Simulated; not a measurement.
# The valence band of Ge2Sb2Te5 as photoemission sees it, part 2 of 3

Aim: the valence spectrum of Ge2Sb2Te5 from He I to hard X-rays, and which orbitals make each feature.

DFT, PBE, plane-wave PAW, default files, scalar-relativistic (the session's first sound run).

So far: The starting structure; Self-consistent run, DOS and bands; With spin–orbit coupling.

### Step 4. With r²SCAN

This step: DFT, r2SCAN, plane-wave PAW, default files, scalar-relativistic.

The run is repeated with r²SCAN on the same cell, to see how much the levels hang on the functional.

Contents of input.yaml:

```yaml
crystal:
  lattice:
    - [4.2940644248, 0.0, 0.0]
    - [-2.1470322124, 3.7187688774, 0.0]
    - [0.0, 0.0, 17.101346]
  atoms:
    - { symbol: Te, position: [0.6666666667, 0.3333333333, 0.419892] }
    - { symbol: Te, position: [0.3333333333, 0.6666666667, 0.580108] }
    - { symbol: Te, position: [0.3333333333, 0.6666666667, 0.201542] }
    - { symbol: Te, position: [0.6666666667, 0.3333333333, 0.798458] }
    - { symbol: Te, position: [0.0, 0.0, 0.0] }
    - { symbol: Sb, position: [0.0, 0.0, 0.320068] }
    - { symbol: Sb, position: [0.0, 0.0, 0.679932] }
    - { symbol: Ge, position: [0.6666666667, 0.3333333333, 0.102895] }
    - { symbol: Ge, position: [0.3333333333, 0.6666666667, 0.897105] }
kpoints:
  mp_grid: { grid: [6, 6, 2] }
  band_path:
    path:
      - [[0.0, 0.0, 0.0], [0.5, 0.0, 0.0], [0.333333, 0.333333, 0.0], [0.0, 0.0, 0.0], [0.0, 0.0, 0.5], [0.5, 0.0, 0.5], [0.333333, 0.333333, 0.5], [0.0, 0.0, 0.5]]
      - [[0.5, 0.0, 0.5], [0.5, 0.0, 0.0]]
      - [[0.333333, 0.333333, 0.5], [0.333333, 0.333333, 0.0]]
    npoints: 10
scf:
  occupations: { method: fermi_dirac, width: 0.02 }
  n_extra_bands: 22
hamiltonian:
  xc: r2scan
  pseudopotentials: { kind: paw }
output:
  forces: true
  stress: true
  dos:
    projected: true
    de: 0.05
    e_range: [-30, 12]
    nscf_kmesh: { grid: [12, 12, 4] }
  fatbands: true
```

On the command line:

```sh
$ dft run input.yaml --threads 4 --pin off --max-ram 8192MiB --backend cpu --events-out ev --progress --plain --runs-dir out
```

The job ended after 100 s (4 threads of Arm Neoverse V2, shared host; peak memory 2.1 GiB).

Numbers from this step:

| Item | Value |
| --- | --- |
| free energy | -56578.7898 eV |
| Fermi energy | 9.255 eV |
| pressure | -0.4652 GPa |
| gap on the k-mesh | 0.2178 eV |
| share of occupied states in no projected shell | 0.0048 of the occupied states in the window |
| gap on the path | 0.2178 eV |
| least direct gap on the path | 0.2178 eV |

The electronic bands at the labelled points (eV, zero at the valence-band maximum; v1 is the highest filled band, c1 the lowest empty one):

```csv
point,v4,v3,v2,v1,c1,c2,c3,c4
Γ,-1.46,-1.12,-0.84,0.00,0.22,0.22,0.48,0.89
halfway,-1.68,-1.37,-0.75,-0.55,0.66,0.90,1.03,1.58
M,-1.80,-1.73,-1.40,-0.84,0.49,1.00,1.07,1.27
halfway,-1.89,-1.56,-1.19,-0.87,0.61,1.05,1.19,1.85
K,-2.46,-0.90,-0.90,-0.78,0.75,0.75,0.99,2.75
halfway,-1.68,-1.17,-0.72,-0.53,0.60,0.89,0.92,1.60
Γ,-1.46,-1.12,-0.84,0.00,0.22,0.22,0.48,0.89
halfway,-1.50,-1.29,-0.73,-0.06,0.29,0.29,0.57,0.74
A,-1.54,-1.49,-0.65,-0.12,0.45,0.45,0.53,0.53
halfway,-1.47,-1.37,-1.16,-0.46,0.85,0.87,1.22,1.38
L,-2.18,-1.98,-1.50,-0.58,0.44,0.53,1.64,1.73
halfway,-2.39,-1.67,-0.87,-0.86,0.68,0.94,1.67,1.69
H,-1.85,-1.45,-1.45,-1.39,1.57,1.57,1.79,1.82
halfway,-1.67,-1.25,-1.05,-0.84,1.03,1.05,1.40,1.49
A,-1.54,-1.49,-0.65,-0.12,0.45,0.45,0.53,0.53
jump to L,-2.18,-1.98,-1.50,-0.58,0.44,0.53,1.64,1.73
halfway,-2.07,-1.60,-1.55,-0.76,0.65,0.69,0.98,1.63
M,-1.80,-1.73,-1.40,-0.84,0.49,1.00,1.07,1.27
jump to H,-1.85,-1.45,-1.45,-1.39,1.57,1.57,1.79,1.82
halfway,-2.20,-1.16,-1.16,-1.03,1.06,1.06,1.27,2.37
K,-2.46,-0.90,-0.90,-0.78,0.75,0.75,0.99,2.75
```

Of the projections kept (Te s, Te p, Sb s, Sb p, Ge s, Ge p, not projected), the largest for each band there; the rest of the weight can lie on other orbitals:

```csv
point,v4,v3,v2,v1,c1,c2,c3,c4
Γ,Te p 0.98,Te p 0.52,Te p 0.46,Te p 0.73,Sb p 0.40,Sb p 0.40,Ge p 0.38,Sb p 0.47
M,Te p 0.89,Te p 0.96,Te p 0.54,Te p 0.64,Sb p 0.36,Ge p 0.48,Te p 0.29,Sb p 0.50
K,Te p 0.59,Te p 0.84,Te p 0.84,Te p 0.84,Sb p 0.37,Sb p 0.37,Sb p 0.35,Te p 0.47
Γ,Te p 0.98,Te p 0.52,Te p 0.46,Te p 0.73,Sb p 0.40,Sb p 0.40,Ge p 0.38,Sb p 0.47
A,Te p 0.96,Te p 0.61,Te p 0.46,Te p 0.60,Ge p 0.50,Ge p 0.50,Sb p 0.57,Sb p 0.57
L,Te p 0.51,Te p 0.78,Te p 0.98,Te p 0.72,Sb p 0.37,Ge p 0.39,Ge p 0.38,Te p 0.35
```

The DOS has structure finer than the step of the table below, so its rows give means over 2 eV, whole bins alone (the curve runs from -27.2 to 6.78 eV). Peaks (eV: height): total -25.7: 200; Te 5p -3.7: 4.89, -2.0: 5.18, -1.4: 4.86, -0.8: 5.84; Te 5s -11.7: 8.71, -11.4: 7.24; Sb 5p -11.7: 0.681, -5.2: 1.44, -3.7: 1.95, 0.9: 3.37; Ge 4p -3.1: 1.20, 0.9: 3.06, 3.5: 1.77, 4.8: 1.91.

The DOS by E, zero at the valence-band maximum; means over each step; 7 of 9 lines; values in states/eV/cell:

```csv
E (eV),total,Te 5p,Te 5s,Sb 5p,Ge 4p,Ge 4s,Sb 5s
-26,10.00,0.00163,6.0e-4,1.9e-5,7.1e-5,0,0
-24,0,0,0,0,0,0,0
-22,0,0,0,0,0,0,0
-20,0,0,0,0,0,0,0
-18,0,0,0,0,0,0,0
-16,0,0,0,0,0,0,0
-14,0.559,0.0279,0.327,0.0231,0.0155,0.0335,0.132
-12,4.44,0.122,3.31,0.270,0.273,0.181,0.279
-10,1.72,0.299,0.288,0.0228,0.0101,0.120,0.977
-8,2.11,0.401,0.337,0.0233,0.0249,1.10,0.222
-6,1.43,0.729,0.0655,0.366,0.162,0.0909,0.0146
-4,6.11,3.60,0.126,1.41,0.816,0.0733,0.0506
-2,6.08,4.22,0.127,0.574,0.781,0.143,0.157
0,3.46,1.55,0.121,0.759,0.658,0.157,0.109
2,5.52,1.94,0.200,1.71,1.21,0.0635,0.0379
4,5.73,1.48,0.0636,0.606,1.45,0.0254,0.00893
```

Maxima picked by a test of local sharpness, so broad peaks and shoulders can be missing; peaks within 0.45 eV of a curve's cut are left out. Valence peaks, by row, the first 40 of 57 rows:

| photon energy (eV) | binding energy (eV) | height (% of the maximum within 13 eV) | main shell | its share (%) |
| --- | --- | --- | --- | --- |
| 21.2 | 9.848 | 11.18 | Te 5p | 89.01 |
| 21.2 | 9.298 | 11.59 | Te 5p | 87.96 |
| 21.2 | 8.798 | 14.56 | Te 5p | 92.15 |
| 21.2 | 5.198 | 51.73 | Te 5p | 67.47 |
| 21.2 | 3.798 | 100 | Te 5p | 71.29 |
| 21.2 | 3.098 | 95 | Te 5p | 74.9 |
| 21.2 | 2.048 | 90.84 | Te 5p | 83.12 |
| 21.2 | 1.498 | 76.97 | Te 5p | 90.12 |
| 21.2 | 0.848 | 82.92 | Te 5p | 92.51 |
| 150 | 25.75 | 21062 | Ge 3d | 100 |
| 150 | 11.75 | 100 | Te 5s | 85.74 |
| 150 | 9.848 | 39.46 | Sb 5s | 65.38 |
| 150 | 9.298 | 39.11 | Sb 5s | 47.42 |
| 150 | 8.798 | 47.22 | Ge 4s | 57.43 |
| 150 | 8.098 | 32.28 | Ge 4s | 65.2 |
| 150 | 5.198 | 24.95 | Te 5p | 56.81 |
| 150 | 3.798 | 48.84 | Te 5p | 59.27 |
| 150 | 3.098 | 47.48 | Te 5p | 60.86 |
| 150 | 2.048 | 46.58 | Te 5p | 65.83 |
| 150 | 1.498 | 38.75 | Te 5p | 72.7 |
| 150 | 0.848 | 48.72 | Te 5p | 63.93 |
| 1254 | 25.75 | 2716 | Ge 3d | 99.99 |
| 1254 | 11.75 | 100 | Te 5s | 84.88 |
| 1254 | 9.848 | 40.44 | Sb 5s | 62.5 |
| 1254 | 9.298 | 39.65 | Sb 5s | 45.83 |
| 1254 | 8.798 | 45.47 | Ge 4s | 50.48 |
| 1254 | 8.098 | 30.29 | Ge 4s | 58.81 |
| 1254 | 5.198 | 35.21 | Te 5p | 61.26 |
| 1254 | 3.798 | 68.46 | Te 5p | 64.36 |
| 1254 | 3.098 | 65.62 | Te 5p | 67.02 |
| 1254 | 2.048 | 63.66 | Te 5p | 73.3 |
| 1254 | 1.498 | 53.69 | Te 5p | 79.85 |
| 1254 | 0.848 | 64.2 | Te 5p | 73.84 |
| 1487 | 25.75 | 2065 | Ge 3d | 99.99 |
| 1487 | 11.75 | 100 | Te 5s | 85.28 |
| 1487 | 9.848 | 40.48 | Sb 5s | 62.68 |
| 1487 | 9.298 | 39.62 | Sb 5s | 46.03 |
| 1487 | 8.798 | 45.18 | Ge 4s | 50.23 |
| 1487 | 8.098 | 30.07 | Ge 4s | 58.59 |
| 1487 | 5.198 | 34.76 | Te 5p | 61.65 |

Spectra as before, but with a recipe of its own (widths, and in some runs the light), which changes peak heights and what is resolved: Gaussian 0.15 eV, Lorentzian 0.1 eV plus 0 times the binding energy, linear light, analyser at 54.7°, Fermi edge at 300 K; some photon energies differ too.

The two runs compared:

```csv
quantity,this run,base run,difference
gap on the path (eV),0.2178,0.256,-0.0382
least direct gap on the path (eV),0.2178,0.277,-0.0592
gap on the k-mesh (eV),0.21780,0.27696,-0.0592
```

The two runs differ clearly in the least direct gap on the path: 0.218 eV against 0.277 eV.

### Step 5. With LDA

This step: DFT, LDA, plane-wave PAW, default files, scalar-relativistic.

The run is repeated with LDA on the same cell, to see how much the levels hang on the functional.

input.yaml: that of step 4 with these lines changed.

```diff
@@ -27,3 +27,3 @@
 hamiltonian:
-  xc: r2scan
+  xc: lda
   pseudopotentials: { kind: paw }
```

The job ended after 58 s (4 threads; peak memory 1.5 GiB; 3.8 min of CPU time).

Numbers from this step:

| Item | Value |
| --- | --- |
| free energy | -55239.7967 eV |
| Fermi energy | 8.971 eV |
| pressure | -3.341 GPa |
| gap on the k-mesh | 0.2861 eV |
| share of occupied states in no projected shell | 0.0034 of the occupied states in the window |
| gap on the path | 0.2508 eV |
| least direct gap on the path | 0.2861 eV |

Electronic bands along the path, in eV, zero at the valence-band maximum; v1 is the highest filled band, c1 the lowest empty one:

| point | v4 | v3 | v2 | v1 | c1 | c2 | c3 | c4 |
| --- | --- | --- | --- | --- | --- | --- | --- | --- |
| Γ | -1.20 | -1.17 | -0.84 | 0.00 | 0.29 | 0.30 | 0.30 | 0.94 |
| halfway | -1.52 | -1.12 | -0.66 | -0.50 | 0.73 | 0.77 | 0.96 | 1.58 |
| M | -1.58 | -1.47 | -1.29 | -0.83 | 0.46 | 0.95 | 1.06 | 1.25 |
| halfway | -1.66 | -1.37 | -1.06 | -0.78 | 0.56 | 0.99 | 1.17 | 1.78 |
| K | -2.31 | -0.74 | -0.74 | -0.64 | 0.70 | 0.70 | 0.94 | 2.67 |
| halfway | -1.50 | -0.95 | -0.57 | -0.46 | 0.56 | 0.84 | 0.89 | 1.56 |
| Γ | -1.20 | -1.17 | -0.84 | 0.00 | 0.29 | 0.30 | 0.30 | 0.94 |
| halfway | -1.24 | -1.24 | -0.78 | -0.08 | 0.37 | 0.37 | 0.41 | 0.80 |
| A | -1.29 | -1.29 | -0.72 | -0.14 | 0.53 | 0.53 | 0.56 | 0.59 |
| halfway | -1.34 | -1.11 | -1.05 | -0.43 | 0.75 | 0.90 | 1.26 | 1.33 |
| L | -2.08 | -1.77 | -1.23 | -0.55 | 0.33 | 0.59 | 1.56 | 1.59 |
| halfway | -2.13 | -1.56 | -0.72 | -0.71 | 0.65 | 0.89 | 1.62 | 1.63 |
| H | -1.70 | -1.33 | -1.33 | -1.25 | 1.55 | 1.55 | 1.70 | 1.70 |
| halfway | -1.45 | -1.07 | -0.91 | -0.77 | 0.98 | 1.03 | 1.37 | 1.40 |
| A | -1.29 | -1.29 | -0.72 | -0.14 | 0.53 | 0.53 | 0.56 | 0.59 |
| jump to L | -2.08 | -1.77 | -1.23 | -0.55 | 0.33 | 0.59 | 1.56 | 1.59 |
| halfway | -1.89 | -1.38 | -1.34 | -0.77 | 0.58 | 0.75 | 0.88 | 1.51 |
| M | -1.58 | -1.47 | -1.29 | -0.83 | 0.46 | 0.95 | 1.06 | 1.25 |
| jump to H | -1.70 | -1.33 | -1.33 | -1.25 | 1.55 | 1.55 | 1.70 | 1.70 |
| halfway | -2.05 | -1.01 | -1.01 | -0.90 | 1.01 | 1.01 | 1.22 | 2.27 |
| K | -2.31 | -0.74 | -0.74 | -0.64 | 0.70 | 0.70 | 0.94 | 2.67 |

Of the projections kept (Te s, Te p, Sb s, Sb p, Ge s, Ge p, not projected), the largest for each band there; the rest of the weight can lie on other orbitals:

| point | v4 | v3 | v2 | v1 | c1 | c2 | c3 | c4 |
| --- | --- | --- | --- | --- | --- | --- | --- | --- |
| Γ | Te p 0.98 | Te p 0.51 | Te p 0.46 | Te p 0.73 | Ge p 0.42 | Sb p 0.40 | Sb p 0.40 | Sb p 0.46 |
| M | Te p 0.85 | Te p 0.96 | Te p 0.53 | Te p 0.69 | Sb p 0.37 | Te p 0.32 | Ge p 0.47 | Sb p 0.44 |
| K | Te p 0.60 | Te p 0.85 | Te p 0.85 | Te p 0.85 | Sb p 0.39 | Sb p 0.39 | Sb p 0.35 | Te p 0.48 |
| Γ | Te p 0.98 | Te p 0.51 | Te p 0.46 | Te p 0.73 | Ge p 0.42 | Sb p 0.40 | Sb p 0.40 | Sb p 0.46 |
| A | Te p 0.96 | Te p 0.96 | Te p 0.47 | Te p 0.53 | Ge p 0.50 | Ge p 0.50 | Te p 0.33 | Sb p 0.56 |
| L | Te p 0.53 | Te p 0.78 | Te p 0.98 | Te p 0.75 | Sb p 0.37 | Ge p 0.38 | Ge p 0.38 | Te p 0.37 |

The DOS has structure finer than the step of the table below, so its rows give means over 1 eV, whole bins alone (the curve runs from -29.8 to 6.35 eV). Peaks (eV: height): total -29.5: 200, -24.9: 110; Te 5p -3.4: 5.01, -2.8: 4.73, -1.8: 5.41, -0.7: 6.76; Te 5s -11.2: 9.21, -10.9: 7.67; Sb 5p -11.2: 0.675, -4.8: 1.46, -3.4: 2.09, 0.9: 3.58; Ge 4p -1.8: 1.30, 0.9: 3.33, 3.4: 1.85, 4.6: 2.01.

The DOS by E, zero at the valence-band maximum; means over each step; 7 of 9 lines; values in states/eV/cell:

```
E (eV)  total    Te 5p    Te 5s    Sb 5p    Ge 4p    Sb 5s    Ge 4s
   -29   5.16  0.00227   5.4e-4   6.5e-5   2.9e-5        0        0
   -28      0        0        0        0        0        0        0
   -27      0        0        0        0        0        0        0
   -26      0        0        0        0        0        0        0
   -25   20.0  0.00304  0.00106   3.6e-5   1.3e-4        0   4.4e-6
   -24      0        0        0        0        0        0        0
   -23      0        0        0        0        0        0        0
   -22      0        0        0        0        0        0        0
   -21      0        0        0        0        0        0        0
   -20      0        0        0        0        0        0        0
   -19      0        0        0        0        0        0        0
   -18      0        0        0        0        0        0        0
   -17      0        0        0        0        0        0        0
   -16      0        0        0        0        0        0        0
   -15      0        0        0        0        0        0        0
   -14      0        0        0        0        0        0        0
   -13  0.924   0.0427    0.547   0.0337   0.0233    0.224   0.0517
   -12   3.83    0.169     2.55    0.260    0.173    0.441    0.231
   -11   5.25   0.0711     4.29    0.258    0.355    0.144    0.125
   -10  0.747    0.121   0.0709  0.00425  0.00318    0.533   0.0126
    -9   3.11    0.496    0.600   0.0387   0.0181     1.65    0.308
    -8   3.11    0.566    0.399   0.0270   0.0275    0.229     1.85
    -7  0.828    0.132    0.202  0.00880   0.0117   0.0701    0.402
    -6  0.246   0.0475   0.0594   0.0135  0.00940   0.0129    0.103
    -5   2.96     1.64   0.0430    0.855    0.376   0.0102   0.0243
    -4   6.12     3.54    0.117     1.53    0.790   0.0475   0.0654
    -3   7.36     4.38    0.165     1.48     1.09   0.0762    0.103
    -2   6.68     4.40    0.150    0.732     1.06    0.137    0.118
    -1   6.37     4.86   0.0797    0.334    0.363    0.262    0.362
     0  0.827    0.406   0.0328    0.166    0.129   0.0350   0.0372
     1   7.04     1.99    0.343     2.38     1.95   0.0560   0.0420
     2   5.57     2.13    0.152     1.76     1.06   0.0288   0.0714
     3   5.69     1.86   0.0869     1.02     1.55   0.0149   0.0423
     4   6.11     1.55   0.0482    0.577     1.46  0.00728   0.0198
     5   5.59    0.881   0.0218    0.189    0.947  0.00409  0.00455
```

Maxima picked by a test of local sharpness, so broad peaks and shoulders can be missing; peaks within 0.45 eV of a curve's cut are left out. Valence peaks, by row:

```
photon energy (eV)  binding energy (eV)  height (% of the maximum within 13 eV)  main shell  its share (%)
              21.2                8.373                                    10.4       Te 5p           88.6
              21.2                3.423                                   97.61       Te 5p          71.15
              21.2                2.723                                     100       Te 5p          74.51
              21.2                1.873                                   95.05       Te 5p          81.27
              21.2               0.9234                                   90.71       Te 5p          91.34
               100                24.97                                    3946       Ge 3d          99.17
               100                11.32                                     100       Te 5s          71.65
               100                8.323                                   60.95       Ge 4s          45.07
               100                3.423                                   83.29       Te 5p          57.96
               100                2.723                                   86.06       Te 5p          60.18
               100                1.873                                   82.55       Te 5p          65.05
               100               0.8734                                    83.9       Te 5p          68.59
              1487                25.02                                     491       Ge 3d          94.44
              1487                11.32                                   94.31       Te 5s           79.4
              1487                8.423                                   52.28       Ge 4s          39.57
              1487                3.423                                   97.06       Te 5p          63.44
              1487                2.723                                     100       Te 5p          66.05
              1487                1.873                                   95.55       Te 5p          71.67
              1487               0.8734                                   95.96       Te 5p          76.48
              2984                25.02                                   168.9       Ge 3d          90.97
              2984                11.32                                     100       Te 5s          82.62
              2984                9.073                                   53.71       Sb 5s          46.29
              2984                3.423                                   92.45       Te 5p          65.25
              2984                2.723                                   95.06       Te 5p          68.08
              2984                1.873                                   91.07       Te 5p          73.67
              2984               0.8734                                   93.47       Te 5p          76.93
              9252                25.02                                   20.91       Ge 3d          82.79
              9252                11.32                                     100       Te 5s          87.09
              9252                9.123                                   50.99       Sb 5s          52.21
              9252                3.423                                    61.4       Te 5p          65.44
              9252                2.723                                   63.28       Te 5p          68.11
              9252                1.873                                   61.16       Te 5p          73.06
              9252               0.8734                                   65.17       Te 5p          73.48
```

Spectra as before, but with a recipe of its own (widths, and in some runs the light), which changes peak heights and what is resolved: Gaussian 0.45 eV, Lorentzian 0.1 eV plus 0.05 times the binding energy, unpolarised light, analyser at 45°, Fermi edge at 300 K; some photon energies differ too.

The two runs compared:

```
                         quantity  this run  base run  difference
             gap on the path (eV)    0.2508     0.256    -0.00520
least direct gap on the path (eV)    0.2861     0.277     0.00910
           gap on the k-mesh (eV)   0.28611   0.27696     0.00915
```

[end of part 2 of 3]

[Logs are printed without paths, hosts, clocks, repeated set-up lines and the standing remarks that a program may print on its own settings, such as how far it seeks lower states.]

[Hosts, paths, dates, database ids (printed as entryN), source tags and the programs' standing remarks are cut or masked in the printed files.]

[Maps of the electrostatic potential energy from the program leave out the sawtooth potential of an applied field or a dipole correction, so their vacuum need not be flat; work functions include it.]

[Peak lists hold at most the 14 tallest peaks of each spectrum; further lines can be left out.]
